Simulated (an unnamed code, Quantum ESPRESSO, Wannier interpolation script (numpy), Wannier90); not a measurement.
# 1T SbSBr monolayer: topological class of the filled bands

Do the filled bands of 1T SbSBr monolayer carry a topological index?

Calculated with the unnamed code; PBE, plane waves, spinors with spin–orbit coupling.

### Step 1. Set-up

The cell holds 3 atoms: 1 Sb, 1 S and 1 Br. Cell: a = 3.451 Å, b = 3.451 Å, c = 15.900 Å, α = 90.0°, β = 90.0°, γ = 120.0°. own sheet built from covalent radii, 13 A of vacuum; start for a relaxation. Vacuum lies along c.

 

### Step 2. Coarse relaxation

The built sheet is only a guess, so atoms and in-plane cell are relaxed first, cheaply: no spin–orbit coupling and a coarse mesh. The height of the cell is held.

input.yaml reads:

```yaml
crystal:
  lattice:
    - [3.45058, 0.0, 0.0]
    - [-1.72529, 2.98829, 0.0]
    - [0.0, 0.0, 15.9]
  atoms:
    - { symbol: Sb, position: [0.0, 0.0, 0.5052469] }
    - { symbol: S, position: [0.33333333, 0.66666667, 0.58842294] }
    - { symbol: Br, position: [0.66666667, 0.33333333, 0.40633016] }
kpoints:
  mp_grid: { grid: [6, 6, 1] }
scf:
  occupations: { method: fermi_dirac, width: 0.05 }
  max_iter: 100
  lower_state_search: "off"
hamiltonian:
  xc: pbe
  pseudopotentials: { kind: paw, paw: { folder: soft_1 } }
relax:
  adjacent_minimum: "off"
  f_tol: 0.05
  max_steps: 40
  cell: { fix: [c, alpha, beta] }
```

The run is started by

```
> dft run input.yaml --threads 4 --pin off --max-ram 10240MiB --backend cpu --events-out ev --progress --plain --runs-dir out
```

Numbers of over 12 decimals in the logs are rounded to 6 here.

What it wrote:

```text
Engine: dft, aarch64-unknown-linux-gnu
Pseudopotentials: kind: paw
Pseudopotential: Sb, paw, valence charge 15, recommended cutoff 420 eV (normal), soft_1/Sb.paw
Pseudopotential: S, paw, valence charge 6, recommended cutoff 420 eV (normal), soft_1/S.paw
Pseudopotential: Br, paw, valence charge 7, recommended cutoff 420 eV (normal), soft_1/Br.paw
Functional definition: PBE
[...]
F+E_penalty+E_count = -10171.02012606 eV   max|allowed force component| = 1.388e-2 eV/Å   (the final SCF, on the basis selected at the relaxed cell)
  cell:  # Å, volume = 219.1979 Å³
    - [3.989830, 1.9956243114935475e-17, 0]
    - [-1.994915, 3.455294, 0]
    - [0, 0, 15.9]
  atoms:
    - { symbol: Sb, position: [3.2971926201543587e-18, 0, 0.511692] }
    - { symbol: S, position: [0.333333, 0.666667, 0.598450] }
    - { symbol: Br, position: [0.666667, 0.333333, 0.389858] }
[key lines of the parts left out:]
SCF converged after 6 iterations
Free energy (F): -10171.020126 eV
Fermi energy:    -1.005648 eV
P = ⅓ Tr σ = 0.0160 GPa (0.160 kbar)
```

Elapsed: 6.9 s, on 4 threads of Arm Neoverse V1, shared host; peak memory 0.37 GiB.

The steps of the relaxation:

| step | energy less that of the first step (eV) | largest force component (eV/Å) | pressure (GPa) | volume (Å³) |
| --- | --- | --- | --- | --- |
| 1 | 0.0000 | 6.2331 | 17.38 | 163.95 |
| 2 | -2.0165 | 2.6336 | 9.61 | 171.32 |
| 3 | -3.0278 | 0.9260 | 3.71 | 188.03 |
| 4 | -3.3148 | 0.3212 | 1.28 | 205.30 |
| 5 | -3.3660 | 0.0658 | 0.21 | 215.58 |
| 6 | -3.3674 | 0.0082 | 0.01 | 217.31 |
| 7* | -3.3808 | 0.0089 | 0.10 | 217.31 |
| 8 | -3.3817 | 0.0139 | 0.02 | 219.20 |
| 9* | -3.3817 | 0.0139 | 0.02 | 219.20 |

Relaxation steps marked * repeat the geometry before them on a plane-wave basis chosen anew for their cell, so energy and pressure can jump there.

The run keeps the 6 symmetry operations that it works with, so distortions that break them were not tested.

```
cell as run  before  after   change
      a (Å)   3.451  3.990  +15.6 %
      b (Å)   3.451  3.990  +15.6 %
```

The atoms that moved most (Å, along periodic axes as changes of fractional coordinates times the final cell, across vacuum about the mean position):

| atom | dx | dy | dz | length |
| --- | --- | --- | --- | --- |
| Br3 | 0.000 | 0.000 | -0.262 | 0.262 |
| S2 | 0.000 | 0.000 | 0.159 | 0.159 |
| Sb1 | 0.000 | 0.000 | 0.102 | 0.102 |

Final coordinates:

```xyz
3
Lattice="3.9898 0.0000 0.0000 -1.9949 3.4553 0.0000 0.0000 0.0000 15.9000" Properties=species:S:1:pos:R:3
Sb    0.0000    0.0000    8.1359
S     0.0000    2.3035    9.5154
Br    1.9949    1.1518    6.1987
```

### Step 3. Relaxation

A finer mesh and a tighter force limit carry the relaxation on; a new start also renews the basis for the changed cell.

input.yaml, the sections that differ from step 2:

```yaml
crystal:
  lattice:
    - [3.9898296103, 0.0, 0.0]
    - [-1.9949148051, 3.4552937993, 0.0]
    - [0.0, 0.0, 15.9]
  atoms:
    - { symbol: Sb, position: [0.0, 0.0, 0.5116919912] }
    - { symbol: S, position: [0.3333333333, 0.6666666667, 0.5984504543] }
    - { symbol: Br, position: [0.6666666667, 0.3333333333, 0.3898575545] }
kpoints:
  mp_grid: { grid: [7, 7, 1] }
relax:
  adjacent_minimum: "off"
  f_tol: 0.01
  max_steps: 60
  cell: { fix: [c, alpha, beta] }
# scf, hamiltonian: as in step 2
```

What it wrote:

```text
[...]
Crystal: 3 atoms, lattice volume = 219.198 Å³
Basis set: ecut = 420 eV, 4337 PW (Γ), exchange–correlation on 54×54×216 points (8 copies of the dense FFT grid, shifted against one another)
Bands: 18, of which v1, the nominal top of the filled ones, is band 14 counted from 1 (13 counted from 0)
Symmetry: 6 space group operations
[...]
k-points: 8 of 49 (time reversal used)
[...]
-0.000000       0.000000       0.001746
  P = ⅓ Tr σ = 0.0014 GPa (0.014 kbar)
--- Relaxed structure (3 steps of the walk, 3 accepted, 1 SCFs on fresh bases) ---
[...]
cell:  # Å, volume = 219.3630 Å³
    - [3.991331, -2.887845139436003e-11, 0]
    - [-1.995666, 3.456594, 0]
    - [0, 0, 15.9]
  atoms:
    - { symbol: Sb, position: [0, 0, 0.511633] }
    - { symbol: S, position: [0.333333, 0.666667, 0.598432] }
    - { symbol: Br, position: [0.666667, 0.333333, 0.389934] }
[key lines of the parts left out:]
SCF converged after 9 iterations
Free energy (F): -10171.022075 eV
Fermi energy:    -1.004184 eV
```

The job ended after 3.6 s (4 threads; peak memory 0.38 GiB; 13 s of CPU time).

Little changed from the start: no atom moved by 0.005 Å and no cell edge by 0.1 %.

### Step 4. The state with spin–orbit coupling, the unnamed code

Spin–orbit coupling can change the order of the bands, so the run uses two-component states.

input.yaml reads:

```yaml
crystal:
  lattice:
    - [3.9913314131, 0.0, 0.0]
    - [-1.9956657065, 3.4565943987, 0.0]
    - [0.0, 0.0, 15.9]
  atoms:
    - { symbol: Sb, position: [0.0, 0.0, 0.5116334294] }
    - { symbol: S, position: [0.3333333333, 0.6666666667, 0.5984322867] }
    - { symbol: Br, position: [0.6666666667, 0.3333333333, 0.3899342838] }
kpoints:
  mp_grid: { grid: [6, 6, 1] }
  band_path:
    path:
      - [0.0, 0.0, 0.0]
      - [0.5, 0.0, 0.0]
      - [0.3333333333, 0.3333333333, 0.0]
      - [0.0, 0.0, 0.0]
    npoints: 15
scf:
  occupations: { method: fermi_dirac, width: 0.05 }
  n_extra_bands: 8
  max_iter: 120
  lower_state_search: "off"
hamiltonian:
  xc: pbe
  pseudopotentials: { kind: paw_fr, paw: { folder: soft_1 } }
magnetization:
  noncollinear: true
  spin_orbit: true
output:
  write_bands: true
  eigenvalues: true
checkpoint:
  write: ck
```

What it wrote:

```text
[...]
non-collinear run that drives no moment, with spin-orbit: no starting moment large enough to seed its density (crystal.atoms[].spin), no starting occupations that ask for one, no magnetisation constraint and no magnetic field, so the semilocal B_xc is pinned to zero
Crystal: 3 atoms, lattice volume = 219.363 Å³
Basis set: ecut = 420 eV, 4337 PW (Γ)
[...]
k-point 0: bands = [... 24 lower, -2.8771, -2.8771, -2.2551, -2.2551, -0.4462, -0.4462, 0.6418, 0.6418, ... 4 higher]
  k-point 1: bands = [... 24 lower, -2.9824, -2.9667, -1.8016, -1.7408, 0.0360, 0.1880, 0.9686, 1.0715, ... 4 higher]
  k-point 2: bands = [... 24 lower, -3.0957, -3.0954, -2.2764, -2.2186, 0.4122, 0.4163, 1.6839, 1.6991, ... 4 higher]
  k-point 6: bands = [... 24 lower, -3.3813, -3.3173, -2.0838, -1.9640, 1.3625, 1.5989, 1.6535, 1.9637, ... 4 higher]
[key lines of the parts left out:]
SCF converged after 9 iterations
Magnetization: |M| = 0.0000 μB,  M = (+0.0000, +0.0000, +0.0000) μB
Free energy (F): -10173.770059 eV
Fermi energy:    -1.044300 eV
```

Run time: 18 s. Hardware: 4 threads; peak memory 0.83 GiB.

This step gave:

```yaml
fermi_energy: -1.044 eV
gap_the_smaller_of_mesh_and_path: 1.241 eV
```

The run, held to time reversal, converged; its Fermi energy lies at -1.04 eV on this program's zero.

### Step 5. Topological invariants

The run restarts from the converged density, follows the filled states over planes of the zone, and reads parities where the symmetry of the state allows it.

input.yaml, the sections that differ from step 4:

```yaml
kpoints:
  mp_grid: { grid: [6, 6, 1] }
checkpoint:
  read: ck
output:
  topological_invariants: true
# crystal, scf, hamiltonian, magnetization: as in step 4
```

What it wrote:

```text
[...]
Crystal: 3 atoms, lattice volume = 219.363 Å³
Basis set: ecut = 420 eV, 4337 PW (Γ)
Bands: 36, of which v1, the nominal top of the filled ones, is band 28 counted from 1 (27 counted from 0)
Symmetry: 6 space group operations + 6 with time reversal
[...]
k-points: 7 of 36 (time reversal used)
[...]
--- Topological invariants of the lowest 28 bands, as many as the electrons (of this functional, at the state reached) ---
  two sampled axes: the sheet's index is ν = 0
  bands 28 and 29 are separated throughout the plane, as estimated from the states at the SCF's k-points
  smallest direct gap kept (no minimum is searched for): 1.6749 eV, known to 9.5e-4 eV, at k = (0.0539, 0.8872, 0.0000) in reciprocal vectors
  plane       ν
  k3 = 0      0
[key lines of the parts left out:]
Converged-ψ floor refinement (derivative, response, wavefunction or occupation consumer): ⟨swp⟩=7.1  Hψ=1965  notcnv=0
SCF converged after 3 iterations
Magnetization: |M| = 0.0000 μB,  M = (+0.0000, +0.0000, +0.0000) μB
Free energy (F): -10173.770059 eV
Fermi energy:    -1.044291 eV
```

Elapsed: 14 s, on 4 threads; peak memory 0.83 GiB.

Planes of the zone:

```
normal   place  result
    b3  centre   ν = 0
```

The Z₂ index is 0: no edge states are protected by time reversal.

### Step 6. Summary of results

```
direct gap between filled and empty bands : open
Z₂ index of the sheet                     : 0
```

The Z₂ index is 0: no edge states are protected by time reversal.

[Logs and program files are shortened in this print: banners, set-up blocks, solver, clock and traceback lines can be left out without a mark of their own.]

[Logs are printed without paths, hosts, clocks, repeated set-up lines and the standing remarks that a program may print on its own settings, such as how far it seeks lower states.]

[Hosts, paths, dates, database ids (printed as entryN), source tags and the programs' standing remarks are cut or masked in the printed files.]

[Where a cell is said to come from a database of computed structures, the database is the Materials Project.]

[Lattice constants of own cells that a recipe calls measured were typed without a cited source.]

[This study's Quantum ESPRESSO runs used version 7.5.]
